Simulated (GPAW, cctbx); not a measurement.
# HfB2: deformation density and structure factors from DFT

Question: by how much does bonding change the X-ray structure factors of HfB2, how firmly does DFT give the change, and what does a routine refinement make of it?

The structure was built from the AlB2 structure type, with a starting volume within about 10 % of a database entry's, and then relaxed; it need not be the stable form. All numbers below are calculated.

### 1. Relax the structure

The density hangs on the geometry, so cell and atoms are relaxed first, with the symmetry held. The cutoff is set higher than for the density because stress converges slowly with plane waves.

Settings: GPAW 26.7.0, PBE, 670 eV, 7×7×5 k-points (along the axes of the calculation cell), Fermi–Dirac width 0.1 eV, BFGS to 0.03 eV/Å.

```text
cell
1.0
     3.232071957    0.000000000    0.000000000
    -1.616035979    2.799056422    0.000000000
     0.000000000    0.000000000    3.604169353
Hf B
1 2
Direct
0.000000000 0.000000000 0.000000000
0.333333333 0.666666667 0.500000000
0.666666667 0.333333333 0.500000000
```

```console
$ OMP_NUM_THREADS=1 mpirun -n 4 gpaw python run.py > gpaw.log
```

```text
BFGS:    0      -23.772155        1.243873
BFGS:    1      -23.828755        0.991891
BFGS:    2      -23.924137        0.131344
BFGS:    3      -23.925235        0.075133
BFGS:    4      -23.925337        0.067396
BFGS:    5      -23.925725        0.003093
cell  3.1473 3.1473 3.4956  90.00 90.00 120.00
volume 29.986 A^3, largest force 0.000 eV/A, largest stress 0.05 GPa
```

After 5 steps the volume has changed by -8.0 % and the energy by -0.154 eV; the largest stress left is 0.05 GPa. It took 15 s on 4 cores of Arm Neoverse V1 (shared host), peak memory 0.73 GiB.

Relaxed structure: P6/mmm (no. 191), a = 3.1473 Å, b = 3.1473 Å, c = 3.4956 Å, α = 90.00°, β = 90.00°, γ = 120.00°.

| atom | mult. | x | y | z |
| --- | --- | --- | --- | --- |
| Hf1 | 1 | 0 | 0 | 0 |
| B1 | 2 | 1/3 | 2/3 | 1/2 |

### 2. Density and charge transfer

X-rays see the whole electron density, so the PAW density is rebuilt with its core regions. Subtracting spherical free atoms from the same code cancels the cores and leaves the deformation density Δρ, the part due to bonding.

Settings: PBE, 550 eV, 9×9×7 k-points (along the axes of the calculation cell), Fermi–Dirac width 0.1 eV; primitive cell of 3 atoms.

```console
$ OMP_NUM_THREADS=1 mpirun -n 4 gpaw python run.py > gpaw.log
```

```text
|iter:   1|       0s |  -25.106359 | +0.10 |       |
|iter:   2|       0s |  -24.814888 | -1.88 | -0.98 |
|iter:   3|       1s |  -23.907185 | -0.60 | -1.03 |
...
|iter:   6|       2s |  -23.925221c| -4.87 | -2.94 |
|iter:   7|       2s |  -23.925225c| -6.42 | -3.85 |
|iter:   8|       2s |  -23.925225c| -7.50c| -4.34c|
```

```text
grid (36, 36, 40)  electrons 82.000  moved by bonding 0.484 e
deformation density beyond 0.5 A of the nuclei: max 0.144, min -0.095 e/A^3
atom        x       y       z   Voronoi charge  moment
Hf1    0.0000  0.0000  0.0000      0.393       0.00
B 2    0.3333  0.6667  0.5000     -0.196       0.00
B 3    0.6667  0.3333  0.5000     -0.196       0.00
mean inner potential of superposed free atoms 29.800 V
total magnetic moment 0.000 muB
```

Deformation density in a plane through the shortest contact of the B atom at the origin, in 0.01 e/Å³ (clipped at ±99); x from -1.6 to 3.4 Å, y from 2.4 down to -2.4 Å:

```text
  0  -1   5  13  12   3  -1   1   1  -1   3  12  13   5  -1  -1
  5   0   .   9   7   3  -1  -3  -3  -1   3   7   9   .   0   5
 12   .   .   .  -2  -1  -3  -4  -4  -3  -1  -1   .   .   .  12
  6   1   .   9   5   2  -1  -3  -3  -1   2   5   9   .   1   6
  0  -1   5  13  12   4  -1   0   0  -1   4  12  13   5  -1   0
 -3  -1   3   7   9   .   0   6   7   0   .  10   7   3  -1  -3
 -4  -2  -1  -2   .   .   .  13  13   .   .   .  -2  -1  -2  -4
 -3  -1   3   7  10   .   0   7   6   0   .   9   7   3  -1  -3
  0  -1   5  13  12   4  -1   0   0  -1   4  12  13   5  -1   0
  6   1   .   9   5   2  -1  -3  -3  -1   2   5   9   .   1   6
 12   .   .   .  -1  -1  -3  -4  -4  -3  -1  -2   .   .   .  12
  5   0   .   9   7   3  -1  -3  -3  -1   3   7   9   .   0   5
 -1  -1   5  13  12   3  -1   1   1  -1   3  12  13   5  -1   0
```

Atoms in or within 0.15 Å of the plane: B (0.0, 0.0), B (2.7, 1.6), B (2.7, -1.6), B (-0.9, 1.6), B (-0.9, -1.6), B (1.8, 0.0) Å. Dots mark points within about 0.45 Å of a nucleus; large values next to them are atomic features.

B gains most (-0.20 e) and Hf loses most (+0.39 e), as electronegativity suggests. Such charges fall far short of formal ones, since overlapping free atoms already put density on their neighbours. Along the shortest contact from the B atom at the map's origin, B–B at 1.82 Å, Δρ is +0.14 e/Å³ at the midpoint: a bond charge, the mark of covalency. At the midpoints of other shortest contacts it is -0.02 (Hf–B, 2.52 Å) and -0.01 (Hf–Hf, 3.15 Å) e/Å³. Point values carry grid noise of about 0.01 e/Å³. The run needed 8 iterations, 7.7 s.

### 3. Structure factors

The Fourier components of Δρ, added to those of the free atoms, give the static X-ray structure factors; the Mott–Bethe relation turns them into the Fourier components V of the potential that fast electrons feel.

```text
static structure factors of the conventional cell: F in electrons, V (Mott-Bethe) in volts
   h  k  l      d  |F| table  |F| free   |F| DFT   change   |V| free  |V| DFT  change %
   0  0  1  3.4956    57.955    57.950    57.590   -0.360     7.564    8.236      8.9
   1  0  0  2.7256    59.105    59.047    58.727   -0.319     9.031    9.394      4.0
   1  0  1  2.1495    61.040    60.931    61.010    0.079    11.348   11.292     -0.5
   0  0  2  1.7478    59.115    58.995    59.061    0.066    10.742   10.711     -0.3
   1  1  0  1.5736    56.716    56.608    56.584   -0.024     9.611    9.621      0.1
   1  0  2  1.4713    49.629    49.522    49.562    0.041     5.783    5.770     -0.2
   1  1  1  1.4349    47.298    47.193    47.276    0.083     4.660    4.634     -0.6
   2  0  0  1.3628    47.977    47.889    48.019    0.130     5.425    5.389     -0.7
   2  0  1  1.2697    49.762    49.691    49.625   -0.066     6.730    6.746      0.2
   1  1  2  1.1695    49.344    49.278    49.284    0.006     6.841    6.839     -0.0
   0  0  3  1.1652    42.735    42.678    42.633   -0.045     4.010    4.019      0.2
   2  0  2  1.0747    42.416    42.359    42.368    0.009     4.350    4.349     -0.0
   1  0  3  1.0714    45.486    45.420    45.422    0.002     5.541    5.541     -0.0
   2  1  0  1.0302    41.383    41.323    41.285   -0.038     4.165    4.172      0.1
```

The largest X-ray change is -0.36 e on 001, 0.6 % of |F|. For electrons V goes as (Z − F)/g², so a change of F counts against Z − F, which is small at low angle and wherever the atoms' terms cancel: |V| of 001 moves by +8.9 % (7.56 to 8.24 V) against -0.6 % in |F|. The last three rows change by 0.04 e or less, against 0.36 e at the top: the effect is concentrated at low angle. The tabulated Hartree–Fock atoms differ from the free DFT atoms by up to 0.12 e, so the choice of reference atom matters too.

### 4. Which functional?

The same geometry is run with other functionals, to see whether the bonding signal is larger than the spread between approximations. Free atoms are LDA for LDA and PBE otherwise; meta-GGAs and hybrids keep PBE cores. Any other changed setting is in the row's label.

| run | ΔF 001 (e) | ΔF 100 (e) | ΔF 200 (e) | q(B) (e) | moved (e) | time |
| --- | --- | --- | --- | --- | --- | --- |
| PBE | -0.360 | -0.319 | +0.130 | -0.196 | 0.484 | 7.7 s |
| LDA | -0.371 | -0.319 | +0.121 | -0.193 | 0.480 | 7.4 s |
| RPBE | -0.358 | -0.318 | +0.136 | -0.200 | 0.488 | 7.8 s |
| r2SCAN | -0.345 | -0.317 | +0.148 | -0.203 | 0.513 | 15 s |
| PBE 300 eV | -0.352 | -0.316 | +0.137 | -0.195 | 0.475 | 5.4 s |
| PBE 750 eV | -0.360 | -0.320 | +0.130 | -0.198 | 0.481 | 8.5 s |
| PBE 3×3×3 | -0.399 | -0.313 | +0.123 | -0.203 | 0.496 | 5.3 s |
| PBE width 1.2 (unsound) | -0.359 | -0.278 | +0.125 | -0.179 | 0.452 | 8 s |

At the base's settings ΔF(001) spans -0.371 to -0.345 e, a spread of 7 % of the PBE value; over the three listed reflections the spread is at most 21 %, so sign and size hold across the functionals. The run marked unsound (smearing far too wide) misses ΔF(001) by 0.001 e. Times are from shared hosts.

### 5. Refining ordinary atoms against data with bonding

Routine crystallography fits spherical atoms. To see the bias, intensities are simulated from tabulated atoms plus the DFT change ΔF, so that bonding alone can misfit (1008 reflections of the full sphere, merged to the counts below, to 0.5 Å, 0.5 % proportional noise plus counting noise, assumed isotropic U as listed, Δρ smeared by the mean U) and refined with cctbx over different ranges.

```csv
range,data,R1,GooF,U Hf1 (true 0.0029),U B1 (true 0.0066),largest shift (Å),"Δρ max, min (e/Å³)"
all data,74,0.0013,1.06,0.0029,0.0068,0.0000,"0.19, -0.35"
"low resolution, d > 0.84",21,0.0015,1.37,0.0029,0.0068,0.0000,"0.07, -0.22"
"high order, d < 0.75",46,0.0013,0.94,0.0029,0.0068,0.0000,"0.14, -0.16"
"occupancies free, d > 0.7",32,0.0012,1.13,0.0029,0.0072,0.0000,"0.09, -0.21"
```

With all data GooF is 1.06, diluted by the many high-angle data; the misfit shows at low resolution; the top residual peak, near noise level, lies 1.75 Å from B and 1.75 Å from B. No U is off by more than 3 s.u. at low resolution. Symmetry fixes every coordinate, so the shifts are zero by construction. With Hf1 held at 1 and the scale free, the other occupancies refine to B1 1.013(0.011), within three s.u. of full.

### 6. Answer

Bonding moves 0.48 e in the primitive cell of HfB2 and changes the structure factors of the conventional cell in the table above by at most 0.36 e (001, 0.6 %). The shortest bond, B–B, has Δρ = +0.14 e/Å³ at its midpoint, a covalent bond charge. At the base's settings ΔF(001) spans -0.371 to -0.345 e, a spread of 7 % of the PBE value; over the three listed reflections the spread is at most 21 %, so sign and size hold across the functionals. With all data GooF is 1.06, diluted by the many high-angle data. Limits: static density, frozen cores, no spin–orbit coupling.

[Outputs are excerpts: Python notices, other lines and further rows are left out; steps that failed or that the build refused (PBEsol, TPSS) are not shown.]

[Logs are printed without paths, hosts, clocks, repeated set-up lines and the standing remarks that a program may print on its own settings, such as how far it seeks lower states.]
